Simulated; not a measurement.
# linear Rh chain, moments started antiparallel: period, moment and channels by functional, part 2 of 4

How many channels does the linear Rh chain, moments started antiparallel carry, and how sure is the answer?

DFT PBE, plane waves, PAW; relaxation of a chain's period (the session's first sound run).

So far. Step 2 (The relaxed wire, level PBE, cutoff 420 eV): The cell's length comes to 4.485 Å with no moment. The two atoms stand evenly on a line, so the true period is half of it. That is -17 % against the start, more than a small adjustment.

### Step 3. The perfect wire, level PBE, cutoff 420 eV

This step: DFT PBE, plane waves, PAW; channels and complex bands of a perfect chain.

At the relaxed period the Bloch states of the perfect chain are found at each energy: those that move forward count the open channels, and those that decay describe how a disturbance dies away inside the wire itself. An energy step of 0.035 eV is under the 0.039 eV that the program asks for its thermal average at 300 K.

File input.yaml:

```yaml
crystal:
  lattice:
    - [7.5, 0.0, 0.0]
    - [0.0, 7.5, 0.0]
    - [0.0, 0.0, 4.4854266334]
  atoms:
    - { symbol: Rh, position: [0.5, 0.5, 0.0] }
    - { symbol: Rh, position: [0.5, 0.5, 0.5] }
kpoints:
  mp_grid: { grid: [1, 1, 18] }
  band_path: { path: ["Γ", Z], npoints: 60 }
scf:
  occupations: { method: fermi_dirac, width: 0.05 }
hamiltonian:
  xc: pbe
output:
  transmission:
    e_range: [-2, 2]
    de: 0.035
    kmesh: [1, 1]
    reduced_basis: true
    leads: [[0, 0]]
  dos: { projected: true, e_range: [-6, 4] }
  write_potential: true
  write_density: true
  volumetric_format: npy
  elf: true
```

Launch:

```
$ dft run input.yaml --threads 4 --pin off --max-ram 8192MiB --backend cpu --events-out ev --progress --plain --runs-dir out
```

Numbers of over 12 decimals in the logs are rounded to 6 here.

The program printed:

```text
[...]
Crystal: 2 atoms, lattice volume = 252.305 Å³
Basis set: ecut = 420 eV, 4975 PW (Γ)
Bands: 21, of which v1, the nominal top of the filled ones, is band 17 counted from 1 (16 counted from 0)
Symmetry: 32 space group operations
[...]
k-points: 10 of 18
[...]
SCF iter   1: F=—  HF=-12799.351361 eV  |F-HF|=—  |Δ(HF+E_count)|=         —  Δρ=1.07e-2  dr2=1.89e-1  ethr=1.77e-3  ⟨swp⟩=6.3  Hψ=1008  notcnv=0
[...]
SCF iter   7: F=-12799.350628 eV  HF=-12799.350628 eV  |F-HF|=6.31e-9  |Δ(HF+E_count)|=   1.40e-7  Δρ=3.63e-6  dr2=3.20e-8  ethr=2.94e-10  ⟨swp⟩=4.5  Hψ=643  notcnv=0
SCF 1 converged in 7 iterations: F = -12799.350628 eV  dr2 = 3.20e-8
[...]
NSCF: frozen V_eff on 61 k-points
transmission: 6 of 36 steps passed
transmission: 12 of 36 steps passed
[...]
transmission: 36 of 36 steps passed
WARN: The output density's exchange-correlation potential varies sharply where the density is thin. Do not read a vacuum level from v_tot or v_xc, or from such a field of the output density. On a cell that repeats whose density bears no net charge and no dipole along the vacuum's axis use v_es (v_loc + v_h of the components); under efield.dipole_correction with no amplitude use v_es + v_field, which holds any externa [...]
SCF converged after 7 iterations
Free energy (F): -12799.350628 eV
[...]
Internal energy: -12799.298348 eV  (E = F + TS)
E sigma→0 (E₀):  -12799.324488 eV
Entropy (-TS):   -0.052280 eV (-26.140 meV/atom)
Fermi energy:    -2.332508 eV
[...]
--- Band table (eV; the first three rows and the last of 10) ---
  k-point 0: bands = [... 13 lower, -3.3218, -2.3646, -2.3638, -1.1719, -0.9379, -0.9379, 0.8893, 0.8893]
  k-point 1: bands = [... 13 lower, -3.3021, -2.3759, -2.3751, -1.2136, -1.0414, -1.0414, 0.9714, 0.9714]
  k-point 2: bands = [... 13 lower, -3.2427, -2.4093, -2.4084, -1.3374, -1.3102, -1.3102, 1.1795, 1.1795]
  k-point 9: bands = [... 13 lower, -4.3156, -3.0631, -3.0631, -3.0598, -3.0598, -1.6003, -1.6003, 3.6818]
--- Transmission ---
  basis      : 497 plane waves across, 6 finite elements along
  points     : 1, standing for a mesh of 1 x 1
  filling    : by the input's occupations and mesh, since the crystals that have channels conduct as metals do. If one of these is a semiconductor, that mesh has misplaced its level
  energies   : 115 from -2.000000 to 1.990000 eV about the Fermi level, 0.035000 eV apart; the leads are filled to 0.000000 eV, and channels, transmission and decay are at -0.005000 eV
  crystal 0  : Rh2, at the sites [0, 0], period 4.4854 Å: whole cells are its period
    offset         : up to 0.0000 Å between an atom of the period and one for which it stands
    filled         : 23.2 meV over the level at which it is neutral
    channels       : 4.000000e0 a spin
    conductance    : 6.1323e14 S/m² at 300 K; may be off by some 0.0 % by where its bands' edges are placed, 8.6 % from the distance to neutral
```

The job ended after 21 s (4 threads of Intel Xeon 6975P-C (Granite Rapids), shared host; peak memory 0.59 GiB).

In the SCF lines HF is the Harris–Foulkes energy and dr2 the Hartree energy of the density residual, in eV; the loop may stop once dr2 is under the threshold and the program's other checks hold. Hψ counts applications of the Hamiltonian.

This step gave:

```
energy at zero smearing                                  : -12799.3245 eV
channels at the energy nearest the Fermi level, one spin : 4
conductance of the lead as this run defines it           : 4.452 G₀
band gap                                                 : 0 eV
```

Table of open channels of the lead, one spin by energy, zero at the Fermi level:

```csv
energy (eV),"open channels of the lead, one spin"
-2.000,3
-1.895,3
-1.790,3
-1.685,3
-1.615,3
-1.510,3
-1.405,3
-1.300,5
-1.195,5
-1.090,5
-0.985,6
-0.915,6
-0.810,6
-0.705,6
-0.600,6
-0.495,6
-0.390,6
-0.285,6
-0.215,6
-0.110,6
-0.005,4
0.100,4
0.205,4
0.310,4
0.415,4
0.485,4
0.590,4
0.695,4
0.800,4
0.905,4
1.010,4
1.115,4
1.185,3
1.290,3
1.395,1
1.500,1
1.605,1
1.710,1
1.815,1
1.885,1
```

The slowest values at each energy, most degenerate partners merged, listed up to 1.5 1/Å. The Im kz of the slowest decaying states by energy, zero at the Fermi level:

```csv
energy (eV),decay 1 (Å⁻¹),decay 2 (Å⁻¹),decay 3 (Å⁻¹),decay 4 (Å⁻¹)
-2.000,0.558,0.625,0.630,1.34
-1.790,0.497,0.522,0.527,1.32
-1.615,0.410,0.416,0.439,1.31
-1.405,0.185,0.197,0.358,1.29
-1.195,0.251,1.26,1.29,1.43
-0.985,1.24,1.27,1.41,-
-0.810,1.22,1.25,1.39,-
-0.600,1.20,1.23,1.37,-
-0.390,1.18,1.21,1.35,-
-0.215,1.16,1.19,1.33,-
-0.005,0.119,0.120,1.14,1.16
0.205,0.344,0.344,1.11,1.14
0.415,0.458,0.459,1.09,1.11
0.590,0.529,0.529,1.07,1.09
0.800,0.596,0.597,1.05,1.07
1.010,0.652,0.652,1.02,1.04
1.185,0.0595,0.691,0.691,1.00
1.395,0.00554,0.183,0.732,0.733
1.605,0.103,0.249,0.768,0.768
1.815,0.138,0.300,0.800,0.800
```

The electronic bands at the labelled points (eV, zero at the Fermi level):

```csv
point,band 13,band 14,band 15,band 16,band 17,band 18,band 19,band 20
Γ,-1.35,-0.99,-0.03,-0.03,1.16,1.39,1.39,3.22
halfway,-1.17,-0.59,-0.25,-0.24,0.02,0.02,0.34,3.58
Z,-1.98,-1.98,-0.73,-0.73,-0.73,-0.73,0.73,0.73
```

ELF in the ca plane at fractional y = 0.500, with atoms of Rh within 0.2 Å of it. It is the smooth field of the valence electrons, not physical close to the nuclei.

Ten even steps from '_' (0.01) to '@' (0.78), each cell a mean:
```
____________________________
____________________________
____________________________
____________________________
............................
............................
::::::::::::::::::::::::::::
::::::::::::::::::::::::::::
++==--------++++==--------==
%%##==----++%%%%##==----++%%
@@@@**--==##@@@@@@**--==##@@
@@@@**--==%%@@@@@@**--==%%@@
@@%%++----**%%@@%%++----**%%
##++------==**##++------==**
----::--::::------::--::::--
::::::::::::::::::::::::::::
....::::::::......::::::::..
............................
......____..........____....
____________________________
____________________________
____________________________
____________________________
```
Columns run along c (4.5 Å), rows up along a (7.5 Å). Atoms in or near the plane, at fractional coordinates: Rh at (0.00, 0.50), Rh at (0.50, 0.50).

Electrostatic potential energy in the ca plane at fractional y = 0.500, with atoms of Rh within 0.2 Å of it. With pseudopotentials it is smooth inside the atoms' cores, unlike the true potential.

Ten even steps from '0' (-84 eV) to '9' (3 eV), each cell a mean:
```
99999999999999
99999999999999
99999999999999
99999999999999
99999999999999
99999999999999
99999999999999
99999999999999
77899877789987
23688522368852
00477200047720
00376200047620
02587410268741
56898755689875
89999988999998
99999999999999
99999999999999
99999999999999
99999999999999
99999999999999
99999999999999
99999999999999
99999999999999
```
Columns run along c (4.5 Å; values clipped at the 3rd and 97th percentile), rows up along a (7.5 Å). Atoms in or near the plane, at fractional coordinates: Rh at (0.00, 0.50), Rh at (0.50, 0.50).

Valence density in the ca plane at fractional y = 0.500, with atoms of Rh within 0.2 Å of it. It is the smooth field of the valence electrons, not physical close to the nuclei.

Ten steps, logarithmic in the rise over the least value, from '_' (0 e/Å³) to '@' (14 e/Å³), each cell a mean:
```
____________________________
____________________________
____________________________
____________________________
____________________________
____________________________
..____________..____________
::::........::::::........::
++==--::::--==++==--::::--==
%%##++----**##%%##++----**##
@@%%**==++##@@@@%%**==++##@@
@@@@**==++##@@@@%%**==++##@@
@@%%++--==**%%%%##++--==**%%
**++--::--==****++--::--==**
--::::....::----::::....::--
......____..........____....
____________________________
____________________________
____________________________
____________________________
____________________________
____________________________
____________________________
```
Columns run along c (4.5 Å), rows up along a (7.5 Å). Atoms in or near the plane, at fractional coordinates: Rh at (0.00, 0.50), Rh at (0.50, 0.50).

By hand: the program gives 6.1323 × 10^14 S/m² over the cell's cross-section of 56.25 Å² = 5.625 × 10^-19 m², so one cell conducts 3.449 × 10^-4 S. Divided by G0 = 2e²/h = 7.748 × 10^-5 S this is 4.45 G0, a resistance of 2.90 kΩ.

At the computed energy nearest the Fermi level there are 4 channels a spin, and the thermal average gives 4.45 G₀.

### Step 4. Relaxing the period

This step: DFT RPBE, plane waves, PAW; relaxation of a chain's period.

The relaxation is repeated under another functional. RPBE strengthens the exchange enhancement and tends to longer, weaker bonds than PBE.

File input.yaml:

```yaml
crystal:
  lattice:
    - [7.5, 0.0, 0.0]
    - [0.0, 7.5, 0.0]
    - [0.0, 0.0, 5.396]
  atoms:
    - { symbol: Rh, position: [0.5, 0.5, 0.0], spin: 1.0 }
    - { symbol: Rh, position: [0.5, 0.5, 0.5], spin: -1.0 }
magnetization:
  spin_polarized: true
kpoints:
  mp_grid: { grid: [1, 1, 15] }
scf:
  occupations: { method: fermi_dirac, width: 0.05 }
hamiltonian:
  xc: rpbe
relax:
  cell: { fix: [a, b, alpha, beta, gamma] }
  max_steps: 60
```

The program printed:

```text
[...]
Crystal: 2 atoms, lattice volume = 303.525 Å³
Basis set: ecut = 420 eV, 5939 PW (Γ), exchange–correlation on 108×108×80 points (8 copies of the dense FFT grid, shifted against one another)
Bands: 22, of which v1, the nominal top of the filled ones, is band 17 counted from 1 (16 counted from 0)
Symmetry: 16 space group operations
[...]
0.000000      -0.161148       0.000000
        0.000000       0.000000       0.010187
  P = ⅓ Tr σ = -0.1040 GPa (-1.040 kbar)
--- Relaxed structure (6 steps of the walk, 6 accepted, 1 SCFs on fresh bases) ---
[...]
cell:  # Å, volume = 254.4995 Å³
    - [7.5, 0.0, 0.0]
    - [0.0, 7.5, 0.0]
    - [0.0, 0.0, 4.524435]
  atoms:
    - { symbol: Rh, position: [0.5, 0.5, 0.0] }
    - { symbol: Rh, position: [0.5, 0.5, 0.5] }
[key lines of the parts left out:]
SCF converged after 10 iterations
Magnetization: 0.0000 μB (17.0000 up, 17.0000 down)
Free energy (F): -12814.998171 eV
Fermi energy:    -2.213226 eV
```

Run time: 14 s. Hardware: 4 threads; peak memory 0.65 GiB; 25 s of CPU time.

Step by step:

```csv
step,energy less that of the first step (eV),largest force component (eV/Å),pressure (GPa),volume (Å³)
1,0.0000,0.0000,-1.84,303.53
2,-0.5278,0.0000,-2.03,288.73
3,-1.0232,0.0000,-1.65,273.93
4,-1.3302,0.0000,-0.62,259.13
5,-1.3441,0.0000,0.27,251.70
6,-1.3537,0.0000,-0.10,254.50
7*,-1.3460,0.0000,-0.10,254.50
```

Relaxation steps marked * repeat the geometry before them on a plane-wave basis chosen anew for their cell, so energy and pressure can jump there.

Forces are held to the 16 operations that the run works with; a distortion that breaks them can't arise in this run.

```csv
cell as run,before,after,change
c (Å),5.396,4.524,-16.2 %
```

Final coordinates:

```
Rh
1.0
     7.50000    0.00000    0.00000
     0.00000    7.50000    0.00000
     0.00000    0.00000    4.52444
Rh
2
Direct
  0.50000 0.50000 0.00000
  0.50000 0.50000 0.50000
```

The cell's length comes to 4.524 Å, +0.9 % against the first run, with no moment. The two atoms stand evenly on a line, so the true period is half of it. That is -16 % against the start, more than a small adjustment.

### Step 5. The perfect wire, level RPBE, cutoff 420 eV

This step: DFT RPBE, plane waves, PAW; channels and complex bands of a perfect chain.

The channels are counted again under RPBE, at the period that it gave.

File input.yaml:

```yaml
crystal:
  lattice:
    - [7.5, 0.0, 0.0]
    - [0.0, 7.5, 0.0]
    - [0.0, 0.0, 4.5244350395]
  atoms:
    - { symbol: Rh, position: [0.5, 0.5, 0.0] }
    - { symbol: Rh, position: [0.5, 0.5, 0.5] }
kpoints:
  mp_grid: { grid: [1, 1, 18] }
  band_path: { path: ["Γ", Z], npoints: 60 }
scf:
  occupations: { method: fermi_dirac, width: 0.05 }
hamiltonian:
  xc: rpbe
output:
  transmission:
    e_range: [-2, 2]
    de: 0.035
    kmesh: [1, 1]
    reduced_basis: true
    leads: [[0, 0]]
  dos: { projected: true, e_range: [-6, 4] }
```

The program printed:

```text
[...]
Crystal: 2 atoms, lattice volume = 254.499 Å³
Basis set: ecut = 420 eV, 5023 PW (Γ)
Bands: 21, of which v1, the nominal top of the filled ones, is band 17 counted from 1 (16 counted from 0)
Symmetry: 32 space group operations
[...]
k-points: 10 of 18
[...]
k-point 9: bands = [... 13 lower, -4.1354, -2.9185, -2.9185, -2.9149, -2.9149, -1.4651, -1.4651, 3.7525]
--- Transmission ---
  basis      : 497 plane waves across, 6 finite elements along
  points     : 1, standing for a mesh of 1 x 1
[...]
crystal 0  : Rh2, at the sites [0, 0], period 4.5244 Å: whole cells are its period
[...]
filled         : 28.5 meV over the level at which it is neutral
    channels       : 4.000000e0 a spin
[...]
[key lines of the parts left out:]
SCF converged after 8 iterations
Free energy (F): -12815.001678 eV
Fermi energy:    -2.212420 eV
```

It took 19 s on 4 threads; peak memory 0.59 GiB.

At the computed energy nearest the Fermi level there are 4 channels a spin, and the thermal average gives 4.35 G₀.

For the conductance of the lead as this run defines it, step 3 gave 4.45 G₀; this run, with RPBE and another cell, gives 4.35 G₀ (-2 %).

### Step 6. Relaxing the period

This step: DFT LDA, plane waves, PAW; relaxation of a chain's period.

The relaxation is repeated under another functional. LDA has no gradient terms and tends to overbind, so it marks the short end of the likely bond lengths.

File input.yaml:

```yaml
crystal:
  lattice:
    - [7.5, 0.0, 0.0]
    - [0.0, 7.5, 0.0]
    - [0.0, 0.0, 5.396]
  atoms:
    - { symbol: Rh, position: [0.5, 0.5, 0.0], spin: 1.0 }
    - { symbol: Rh, position: [0.5, 0.5, 0.5], spin: -1.0 }
magnetization:
  spin_polarized: true
kpoints:
  mp_grid: { grid: [1, 1, 15] }
scf:
  occupations: { method: fermi_dirac, width: 0.05 }
hamiltonian:
  xc: lda
relax:
  cell: { fix: [a, b, alpha, beta, gamma] }
  max_steps: 60
```

The program printed:

```text
[...]
Crystal: 2 atoms, lattice volume = 303.525 Å³
Basis set: ecut = 420 eV, 5939 PW (Γ)
Bands: 22, of which v1, the nominal top of the filled ones, is band 17 counted from 1 (16 counted from 0)
Symmetry: 16 space group operations
[...]
k-points: 8 of 15
[...]
Starting moments: Σ|m| = 2 μB on 2 of 2 sites
[...]
0.000000      -0.148136       0.000000
        0.000000       0.000000       0.007386
  P = ⅓ Tr σ = -0.0963 GPa (-0.963 kbar)
--- Relaxed structure (6 steps of the walk, 6 accepted, 1 SCFs on fresh bases) ---
[...]
cell:  # Å, volume = 246.4448 Å³
    - [7.5, 0.0, 0.0]
    - [0.0, 7.5, 0.0]
    - [0.0, 0.0, 4.381241]
  atoms:
    - { symbol: Rh, position: [0.5, 0.5, 0.0] }
    - { symbol: Rh, position: [0.5, 0.5, 0.5] }
[key lines of the parts left out:]
SCF converged after 11 iterations
Magnetization: 0.0000 μB (17.0000 up, 17.0000 down)
Free energy (F): -12549.349954 eV
Fermi energy:    -2.607451 eV
```

The job ended after 12 s (4 threads; peak memory 0.59 GiB).

Relaxation path:

```csv
step,energy less that of the first step (eV),largest force component (eV/Å),pressure (GPa),volume (Å³)
1,0.0000,0.0000,-2.77,303.53
2,-0.7635,0.0000,-2.84,288.73
3,-1.4963,0.0000,-2.56,273.93
4,-2.0755,0.0000,-1.68,259.13
5,-2.2750,0.0000,0.27,244.34
6,-2.2821,0.0000,-0.10,246.44
7*,-2.2790,0.0000,-0.10,246.44
```

Relaxation steps marked * repeat the geometry before them on a plane-wave basis chosen anew for their cell, so energy and pressure can jump there.

The run keeps the 16 symmetry operations that it works with, so distortions that break them were not tested.

```csv
cell as run,before,after,change
c (Å),5.396,4.381,-18.8 %
```

Final coordinates:

```xyz
2
Lattice="7.5000 0.0000 0.0000 0.0000 7.5000 0.0000 0.0000 0.0000 4.3812" Properties=species:S:1:pos:R:3
Rh    3.7500    3.7500    0.0000
Rh    3.7500    3.7500    2.1906
```

The cell's length comes to 4.381 Å, -2.3 % against the first run, with no moment. The two atoms stand evenly on a line, so the true period is half of it. That is -19 % against the start, more than a small adjustment.

The cell shrank by 18.8 % in its periodic edges.

### Step 7. The perfect wire, level LDA, cutoff 420 eV

This step: DFT LDA, plane waves, PAW; channels and complex bands of a perfect chain.

The channels are counted again under LDA, at the period that it gave.

File input.yaml:

```yaml
crystal:
  lattice:
    - [7.5, 0.0, 0.0]
    - [0.0, 7.5, 0.0]
    - [0.0, 0.0, 4.3812409675]
  atoms:
    - { symbol: Rh, position: [0.5, 0.5, 0.0] }
    - { symbol: Rh, position: [0.5, 0.5, 0.5] }
kpoints:
  mp_grid: { grid: [1, 1, 19] }
  band_path: { path: ["Γ", Z], npoints: 60 }
scf:
  occupations: { method: fermi_dirac, width: 0.05 }
hamiltonian:
  xc: lda
output:
  transmission:
    e_range: [-2, 2]
    de: 0.035
    kmesh: [1, 1]
    reduced_basis: true
    leads: [[0, 0]]
  dos: { projected: true, e_range: [-6, 4] }
```

The program printed:

```text
[...]
Crystal: 2 atoms, lattice volume = 246.445 Å³
Basis set: ecut = 420 eV, 4863 PW (Γ)
Bands: 21, of which v1, the nominal top of the filled ones, is band 17 counted from 1 (16 counted from 0)
Symmetry: 32 space group operations
[...]
k-points: 10 of 19
[...]
k-point 9: bands = [... 13 lower, -4.3619, -3.4592, -3.4560, -3.3368, -3.3341, -2.0956, -1.6474, 3.3053]
--- Transmission ---
  basis      : 497 plane waves across, 6 finite elements along
  points     : 1, standing for a mesh of 1 x 1
[...]
crystal 0  : Rh2, at the sites [0, 0], period 4.3812 Å: whole cells are its period
[...]
filled         : 8.1 meV over the level at which it is neutral
    channels       : 4.000000e0 a spin
[...]
[key lines of the parts left out:]
SCF converged after 8 iterations
Free energy (F): -12549.350352 eV
Fermi energy:    -2.593129 eV
```

Elapsed: 15 s, on 4 threads; peak memory 0.56 GiB.

Open channels of the lead, one spin against energy, zero at the Fermi level:

```csv
energy (eV),"open channels of the lead, one spin"
-2.00,3
-1.90,3
-1.79,3
-1.69,3
-1.58,3
-1.48,5
-1.37,5
-1.23,5
-1.12,6
-1.02,6
-0.92,6
-0.81,6
-0.70,6
-0.60,6
-0.49,6
-0.39,6
-0.28,6
-0.18,6
-0.07,6
-0.01,4
0.07,4
0.17,4
0.28,4
0.38,4
0.48,4
0.59,4
0.69,4
0.80,4
0.91,4
1.01,4
1.11,4
1.22,4
1.36,3
1.47,3
1.57,3
1.68,1
1.78,1
1.89,1
1.99,1
```

At the computed energy nearest the Fermi level there are 4 channels a spin, and the thermal average gives 4.78 G₀.

(Continued in part 3 of 4.)

[Logs are printed without paths, hosts, clocks, repeated set-up lines and the standing remarks that a program may print on its own settings, such as how far it seeks lower states.]

[Hosts, paths, dates, database ids (printed as entryN), source tags and the programs' standing remarks are cut or masked in the printed files.]
